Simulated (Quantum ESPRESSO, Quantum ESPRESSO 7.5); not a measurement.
## 2H-MoSe2, 2 layers, AA' stacking: a series in biaxial strain

Aim: how the results for 2H-MoSe2, 2 layers, AA' stacking change with biaxial strain.

Calculated with Quantum ESPRESSO 7.5; plane-wave DFT, PBE, GBRV ultrasoft pseudopotentials (geometry by pw.x at PBE-D3(BJ), GBRV ultrasoft).

### Step 1. The starting structure

The cell holds 6 atoms: 4 Se and 2 Mo. Its edges and angles: a = 3.320 Å, b = 3.320 Å, c = 25.262 Å, α = 90.0°, β = 90.0°, γ = 120.0°. It derives from MoSe2. Vacuum lies along c.

Set-up: Cell and atoms are first relaxed with a D3(BJ) correction; each strained cell is then held and the atoms relax in it. A periodic run with 15 Å of vacuum in the starting cell gives the vacuum levels, and bands follow along a path.

Members -2, -1, 0, 1 and 2 took the same steps and show in the table alone.

### Step 2. Variable-cell relaxation of the reference

What the set-up leaves free in this member is relaxed.

ref.relax.in reads:

```
&control
  prefix = 'ref.relax'
  outdir = './out'
  pseudo_dir = './pseudo'
  nstep = 80
  forc_conv_thr = 0.0004
  calculation = 'vc-relax'
  etot_conv_thr = 1e-06
/
&system
  ibrav = 0
  nat = 6
  ntyp = 2
  ecutwfc = 50
  ecutrho = 250
  vdw_corr = 'grimme-d3'
  dftd3_version = 4
  occupations = 'smearing'
  smearing = 'fd'
  degauss = 0.004
/
&electrons
  conv_thr = 1e-09
  mixing_beta = 0.4
  electron_maxstep = 120
  mixing_mode = 'plain'
/
&ions
/
&cell
  cell_dofree = '2Dxy'
  press_conv_thr = 0.3
/
ATOMIC_SPECIES
  Se  78.9710  se_pbe_v1.uspp.F.UPF
  Mo  95.9500  mo_pbe_v1.uspp.F.UPF
CELL_PARAMETERS angstrom
  3.32000000000000 0.00000000000000 0.00000000000000
  -1.66000000000000 2.87520434056434 0.00000000000000
  0.00000000000000 0.00000000000000 25.26212734710064
ATOMIC_POSITIONS crystal
  Se  0.333333333300 0.666666666700 0.296887110771
  Mo  0.000000000000 0.000000000000 0.366775596903
  Se  0.333333333300 0.666666666700 0.436664083036
  Se  0.000000000000 0.000000000000 0.563335916964
  Mo  0.333333333300 0.666666666700 0.633224403097
  Se  0.000000000000 0.000000000000 0.703112889229
K_POINTS automatic
  12 12 1 0 0 0
```

Started as:

```
OMP_NUM_THREADS=1 mpirun -n 4 pw.x -nk 4 -in ref.relax.in > ref.relax.out
```

The log of the run:

```text
Program PWSCF v.7.5 starts
[citation notice left out]

     Parallel version (MPI & OpenMP), running on       4 processor cores
     Number of MPI processes:                 4
     Threads/MPI process:                     1

     MPI processes distributed on     1 nodes
[...]
Current dimensions of program PWSCF are:
     Max number of different atomic species (ntypx) = 10
     Max number of k-points (npk) =  40000
     Max angular momentum in pseudopotentials (lmaxx) =  4
     Message from routine setup:
     using ibrav=0 with symmetry is DISCOURAGED, use correct ibrav instead

     K-points division:     npool     =       4
     Subspace diagonalization in iterative solution of the eigenvalue problem:
     a serial algorithm will be used

     G-vector sticks info
     --------------------
     sticks:   dense  smooth     PW     G-vecs:    dense   smooth      PW
     Sum         673     547    163               108649    77657   12819

     Using Slab Decomposition

     bravais-lattice index     =            0
     lattice parameter (alat)  =       6.2739  a.u.
     unit-cell volume          =    1627.3213 (a.u.)^3
     number of atoms/cell      =            6
     number of atomic types    =            2
     number of electrons       =        52.00
     number of Kohn-Sham states=           31
     kinetic-energy cutoff     =      50.0000  Ry
     charge density cutoff     =     250.0000  Ry
     scf convergence threshold =      1.0E-09
     mixing beta               =       0.4000
     number of iterations used =            8  plain     mixing
     energy convergence thresh.=      1.0E-06
     force convergence thresh. =      4.0E-04
     press convergence thresh. =      3.0E-01
     Exchange-correlation= SLA  PW   PBE  PBE
                           (   1   4   3   4   0   0   0)
     nstep                     =           80

     celldm(1)=   6.273891  celldm(2)=   0.000000  celldm(3)=   0.000000
     celldm(4)=   0.000000  celldm(5)=   0.000000  celldm(6)=   0.000000

     crystal axes: (cart. coord. in units of alat)
               a(1) = (   1.000000   0.000000   0.000000 )
               a(2) = (  -0.500000   0.866025   0.000000 )
               a(3) = (   0.000000   0.000000   7.609075 )

     reciprocal axes: (cart. coord. in units 2 pi/alat)
               b(1) = (  1.000000  0.577350 -0.000000 )
               b(2) = (  0.000000  1.154701  0.000000 )
               b(3) = (  0.000000 -0.000000  0.131422 )

     PseudoPot. # 1 for Se read from file:
     ./pseudo/se_pbe_v1.uspp.F.UPF
     Pseudo is Ultrasoft + core correction, Zval =  6.0
     Generated by new atomic code, or converted to UPF format
     Using radial grid of  877 points,  6 beta functions with:
                l(1) =   0
                l(2) =   0
                l(3) =   1
                l(4) =   1
                l(5) =   2
                l(6) =   2
     Q(r) pseudized with  8 coefficients,  rinner =    1.300   1.300   1.300
                                                       1.300   1.300

     PseudoPot. # 2 for Mo read from file:
     ./pseudo/mo_pbe_v1.uspp.F.UPF
     Pseudo is Ultrasoft + core correction, Zval = 14.0
     Generated by new atomic code, or converted to UPF format
     Using radial grid of  889 points,  6 beta functions with:
                l(1) =   0
                l(2) =   0
                l(3) =   1
                l(4) =   1
                l(5) =   2
                l(6) =   2
     Q(r) pseudized with  6 coefficients,  rinner =    1.000   1.000   1.000
                                                       1.000   1.000

     atomic species   valence    mass     pseudopotential
     Se                6.00    78.97100     Se( 1.00)
     Mo               14.00    95.95000     Mo( 1.00)

     12 Sym. Ops., with inversion, found ( 6 have fractional translation)

   Cartesian axes

     site n.     atom                  positions (alat units)
         1        Se     tau(   1) = (  -0.0000000   0.5773503   2.2590361  )
         2        Mo     tau(   2) = (   0.0000000   0.0000000   2.7908228  )
         3        Se     tau(   3) = (  -0.0000000   0.5773503   3.3226095  )
         4        Se     tau(   4) = (   0.0000000   0.0000000   4.2864650  )
         5        Mo     tau(   5) = (  -0.0000000   0.5773503   4.8182517  )
         6        Se     tau(   6) = (   0.0000000   0.0000000   5.3500384  )

     --------------------------------------------
     DFT-D3 Dispersion Correction (3-body terms):
     --------------------------------------------
       Reference C6 values for interpolation:

         atom   Coordination number   C6
         Se         0.000           427.35
         Se         0.990           427.57
         Se         1.981           421.05
         Mo         0.000          1691.79
         Mo         1.942          1004.01
         Mo        11.056           674.22

       Values used:

         atom   Coordination number  R0_AB[au]  C6      C8
         Se         3.819            3.332    421.05  29958.36
         Mo         8.787            3.547    674.22  77634.20
         Se         3.926            3.332    421.05  29958.36
         Se         3.926            3.332    421.05  29958.36
         Mo         8.787            3.547    674.22  77634.20
         Se         3.819            3.332    421.05  29958.36

         Molecular C6 ( Ry / a.u.^6 ) =     17945.55

     number of k points=    19  Fermi-Dirac smearing, width (Ry)=  0.0040
                       cart. coord. in units 2pi/alat
        k(    1) = (   0.0000000   0.0000000   0.0000000), wk =   0.0138889
        k(    2) = (   0.0000000   0.0962250   0.0000000), wk =   0.0833333
        k(    3) = (   0.0000000   0.1924501   0.0000000), wk =   0.0833333
        k(    4) = (   0.0000000   0.2886751   0.0000000), wk =   0.0833333
        k(    5) = (   0.0000000   0.3849002   0.0000000), wk =   0.0833333
        k(    6) = (   0.0000000   0.4811252   0.0000000), wk =   0.0833333
        k(    7) = (   0.0000000  -0.5773503   0.0000000), wk =   0.0416667
        k(    8) = (   0.0833333   0.1443376   0.0000000), wk =   0.0833333
        k(    9) = (   0.0833333   0.2405626   0.0000000), wk =   0.1666667
        k(   10) = (   0.0833333   0.3367877   0.0000000), wk =   0.1666667
[...]
k(   19) = (   0.3333333   0.5773503   0.0000000), wk =   0.0277778

     Dense  grid:   108649 G-vectors     FFT dimensions: (  36,  36, 243)

     Smooth grid:    77657 G-vectors     FFT dimensions: (  30,  30, 216)

[...]
new unit-cell volume =   1578.13102 a.u.^3 (   233.85489 Ang^3 )
     density =      3.60563 g/cm^3

CELL_PARAMETERS (angstrom)
   3.269436836   0.000000000   0.000000000
  -1.634718418   2.831415356   0.000000000
   0.000000000   0.000000000  25.262127347

ATOMIC_POSITIONS (crystal)
Se               0.3333333333        0.6666666667        0.3003586451
Mo               0.0000000000        0.0000000000        0.3668539689
Se               0.3333333333        0.6666666667        0.4333958271
Se              -0.0000000000       -0.0000000000        0.5666041729
Mo               0.3333333333        0.6666666667        0.6331460311
Se               0.0000000000        0.0000000000        0.6996413549

[...]
NEW-OLD atomic charge density approx. for the potential
     New effective cutoffs (rho, wfc):  257.36   51.55

     negative rho (up, down):  2.297E-03 0.000E+00

     total cpu time spent up to now is      171.4 secs

     per-process dynamical memory:   122.7 Mb

[...]
!    total energy              =    -453.55653520 Ry
[...]
Total force =     0.002888     Total SCF correction =     0.000007
[...]
number of bfgs steps    =   3
[...]
new trust radius        =       0.0056479884 bohr
[...]
!    total energy              =    -453.55658358 Ry
[...]
Total force =     0.003435     Total SCF correction =     0.000026
[...]
number of bfgs steps    =   4
[...]
new trust radius        =       0.0062127872 bohr
[...]
!    total energy              =    -453.55662929 Ry
[...]
Total force =     0.003888     Total SCF correction =     0.000037
[...]
number of bfgs steps    =   5
[...]
new trust radius        =       0.0093191808 bohr
[...]
!    total energy              =    -453.55750889 Ry
[...]
Total force =     0.011144     Total SCF correction =     0.000030
[...]
number of bfgs steps    =  15
[...]
new trust radius        =       0.1087041422 bohr
[...]
Self-consistent Calculation

     iteration #  1     ecut=    50.00 Ry     beta= 0.40
     Davidson diagonalization with overlap
     ethr =  1.00E-06,  avg # of iterations = 12.0

     negative rho (up, down):  2.451E-03 0.000E+00

     total cpu time spent up to now is      802.1 secs

     total energy              =    -453.55656062 Ry
     estimated scf accuracy    <       0.00309280 Ry

[...]
iteration # 12     ecut=    50.00 Ry     beta= 0.40
[...]
negative rho (up, down):  2.472E-03 0.000E+00

[...]
End of self-consistent calculation

          k = 0.0000 0.0000 0.0000 (  9653 PWs)   bands (ev):

   -58.1655 -58.1655 -32.3266 -32.3265 -32.1364 -32.1364 -32.1364 -32.1364
   -11.7578 -11.5830 -10.7464 -10.5078  -3.1992  -2.5718   0.1601   0.5024
     0.5024   0.5118   0.5118   1.3584   1.4989   1.4989   1.5264   1.5264
     2.1878   2.9215   5.5417   5.5417   5.5915   5.5915   5.7752

          k =-0.0000 0.0972 0.0000 (  9643 PWs)   bands (ev):

   -58.1639 -58.1639 -32.3228 -32.3227 -32.1547 -32.1547 -32.1406 -32.1406
   -11.6607 -11.4869 -10.6899 -10.4577  -3.0827  -2.4558  -0.0051   0.2491
     0.2656   0.5979   0.6112   0.8541   1.3375   1.3686   1.5564   1.8103
     2.1899   2.8065   5.3073   5.3124   5.4066   5.4721   5.5714

          k =-0.0000 0.1945 0.0000 (  9670 PWs)   bands (ev):

   -58.1594 -58.1594 -32.3123 -32.3123 -32.2045 -32.2045 -32.1520 -32.1520
   -11.3821 -11.2122 -10.5281 -10.3148  -2.7705  -2.1526  -0.4225  -0.3602
    -0.3318   0.1868   0.8603   0.8885   0.9596   0.9944   1.4554   1.8166
     2.0984   2.3852   4.6963   4.8969   5.0027   5.2379   5.3001

          k =-0.0000 0.2917 0.0000 (  9684 PWs)   bands (ev):

   -58.1532 -58.1532 -32.2980 -32.2980 -32.2719 -32.2719 -32.1676 -32.1675
   -10.9622 -10.8022 -10.2855 -10.1041  -2.4215  -1.8904  -1.1495  -0.9862
    -0.8777  -0.5483   0.5213   0.5684   1.1112   1.2406   1.2850   1.4812
     1.8071   1.8793   4.3583   4.7331   4.8763   5.0205   5.1425

          k =-0.0000 0.3889 0.0000 (  9706 PWs)   bands (ev):

   -58.1470 -58.1470 -32.3385 -32.3385 -32.2837 -32.2836 -32.1831 -32.1831
   -10.4780 -10.3383 -10.0097  -9.8732  -2.4946  -2.2428  -1.7092  -1.4416
    -1.2837  -0.9741   0.1560   0.2079   0.7872   1.1042   1.5752   1.6103
     1.6912   1.7031   4.4655   4.6493   4.7543   4.8249   5.5332

          k =-0.0000 0.4862 0.0000 (  9702 PWs)   bands (ev):

   -58.1425 -58.1425 -32.3868 -32.3868 -32.2731 -32.2731 -32.1944 -32.1944
   -10.0580  -9.9518  -9.7764  -9.6934  -2.9747  -2.7907  -2.1288  -1.9690
    -1.3715  -1.0057  -0.0823  -0.0274   0.6431   0.8680   1.7135   1.8409
     1.8589   1.9820   4.5909   4.6434   4.7640   5.0102   5.8569

[...]
the Fermi energy is     3.4444 ev

!    total energy              =    -453.55765227 Ry
     estimated scf accuracy    <          3.7E-11 Ry
     smearing contrib. (-TS)   =      -0.00000017 Ry
     internal energy E=F+TS    =    -453.55765211 Ry

     The total energy is F=E-TS. E is the sum of the following terms:
     one-electron contribution =   -2426.25172076 Ry
     hartree contribution      =    1221.20046295 Ry
     xc contribution           =    -157.73117659 Ry
     ewald contribution        =     909.39689593 Ry
     DFT-D3 Dispersion         =      -0.17211363 Ry

     convergence has been achieved in  12 iterations

     negative rho (up, down):  2.472E-03 0.000E+00

     Forces acting on atoms (cartesian axes, Ry/au):

     atom    1 type  1   force =    -0.00000000    0.00000000   -0.00548841
     atom    2 type  2   force =     0.00000000    0.00000000    0.00008832
     atom    3 type  1   force =    -0.00000000    0.00000000    0.00502737
     atom    4 type  1   force =     0.00000000    0.00000000   -0.00502737
     atom    5 type  2   force =    -0.00000000    0.00000000   -0.00008832
     atom    6 type  1   force =     0.00000000    0.00000000    0.00548841

     Total force =     0.010527     Total SCF correction =     0.000044

     Computing stress (Cartesian axis) and pressure

     negative rho (up, down):  2.472E-03 0.000E+00
          total   stress  (Ry/bohr**3)                   (kbar)     P=        2.71
   0.00000660   0.00000000  -0.00000000            0.97        0.00       -0.00
   0.00000000   0.00000660  -0.00000000            0.00        0.97       -0.00
   0.00000000   0.00000000   0.00004202            0.00        0.00        6.18

     Energy error            =      1.4E-04 Ry
     Gradient error          =      5.5E-03 Ry/Bohr
     Cell gradient error     =      9.7E-01 kbar

     number of scf cycles    =  17
     number of bfgs steps    =  16

     enthalpy           old  =    -453.5575088862 Ry
     enthalpy           new  =    -453.5576522713 Ry

     CASE: enthalpy          _new < enthalpy          _old

     new trust radius        =       0.0318684835 bohr
     new conv_thr            =       0.0000000001 Ry

     new unit-cell volume =   1592.59646 a.u.^3 (   235.99845 Ang^3 )
     density =      3.57288 g/cm^3

CELL_PARAMETERS (angstrom)
   3.284386789   0.000000000   0.000000000
  -1.642193395   2.844362395   0.000000000
   0.000000000   0.000000000  25.262127347

ATOMIC_POSITIONS (crystal)
Se               0.3333333333        0.6666666667        0.3068161549
Mo              -0.0000000000       -0.0000000000        0.3727869567
Se               0.3333333333        0.6666666667        0.4387843100
Se              -0.0000000000       -0.0000000000        0.5612156900
Mo               0.3333333333        0.6666666667        0.6272130433
Se               0.0000000000        0.0000000000        0.6931838451

[...]
NEW-OLD
```

Run time: 19 min. Hardware: 4 MPI ranks of Arm Neoverse V1, shared host; peak memory 0.98 GiB; 76 min of CPU time.

Step by step:

```
step  energy less that of the first step (eV)  largest force (eV/Å)  volume (Å³)
   1                                   0.0000                1.4887       241.14
   2                                  -0.1971                1.0132       238.33
   3                                  -0.3159                0.4381       235.48
   4                                  -0.3363                0.0348       233.85
   5                                  -0.3369                0.0545       234.19
   6                                  -0.3375                0.0644       234.55
   7                                  -0.3383                0.0601       235.10
   8                                  -0.3389                0.0360       235.76
   9                                  -0.3391                0.0382       235.88
  10                                  -0.3394                0.0513       235.94
  11                                  -0.3400                0.0661       235.99
  12                                  -0.3408                0.0829       236.04
  13                                  -0.3420                0.1014       236.10
  14                                  -0.3437                0.1205       236.14
  15                                  -0.3463                0.1379       236.18
  16                                  -0.3495                0.1510       236.23
  17                                  -0.3515                0.1411       236.17
  18                                  -0.3527                0.1073       236.00
  19                                  -0.3539                0.0279       235.65
  20                                  -0.3541                0.0026       235.61
  21                                  -0.3541                0.0002       235.64
  22                                  -0.3532                0.0029       235.64
```

```
cell as run  before  after  change
      a (Å)   3.320  3.282  -1.1 %
      b (Å)   3.320  3.282  -1.1 %
```

The atoms that moved most (Å, along periodic axes as changes of fractional coordinates times the final cell, across vacuum about the mean position):

```
atom     dx     dy      dz  length
 Se1  0.000  0.000   0.242   0.242
 Se6  0.000  0.000  -0.242   0.242
 Mo5  0.000  0.000  -0.150   0.150
 Mo2  0.000  0.000   0.150   0.150
 Se4  0.000  0.000  -0.059   0.059
 Se3  0.000  0.000   0.059   0.059
```

Final coordinates:

```cif
data_structure
_symmetry_space_group_name_H-M 'P 1'
_symmetry_Int_Tables_number 1
_cell_length_a 3.2819
_cell_length_b 3.2819
_cell_length_c 25.2621
_cell_angle_alpha 90.000
_cell_angle_beta 90.000
_cell_angle_gamma 120.000
_cell_volume 235.64
loop_
_atom_site_label
_atom_site_type_symbol
_atom_site_fract_x
_atom_site_fract_y
_atom_site_fract_z
_atom_site_occupancy
Se1 Se 0.33333 0.66667 0.30647 1
Mo2 Mo 0.00000 0.00000 0.37273 1
Se3 Se 0.33333 0.66667 0.43900 1
Se4 Se 0.00000 0.00000 0.56100 1
Mo5 Mo 0.33333 0.66667 0.62727 1
Se6 Se 0.00000 0.00000 0.69353 1
```

 The last row is no step: it is a fresh SCF in the final cell with a new plane-wave basis, +1 meV from the row before.

Read from the output:

```
free energy  : -6170.9679 eV
Fermi energy : 3.438 eV
```

(Part 1 of 7 ends here.)

[Logs are printed without paths, hosts, clocks, repeated set-up lines and the standing remarks that a program may print on its own settings, such as how far it seeks lower states.]

[Hosts, paths, dates, database ids (printed as entryN), source tags and the programs' standing remarks are cut or masked in the printed files.]

[Maps of the electrostatic potential energy from the unnamed code leave out the sawtooth potential of an applied field or a dipole correction, so their vacuum need not be flat; planar profiles and work functions include it.]
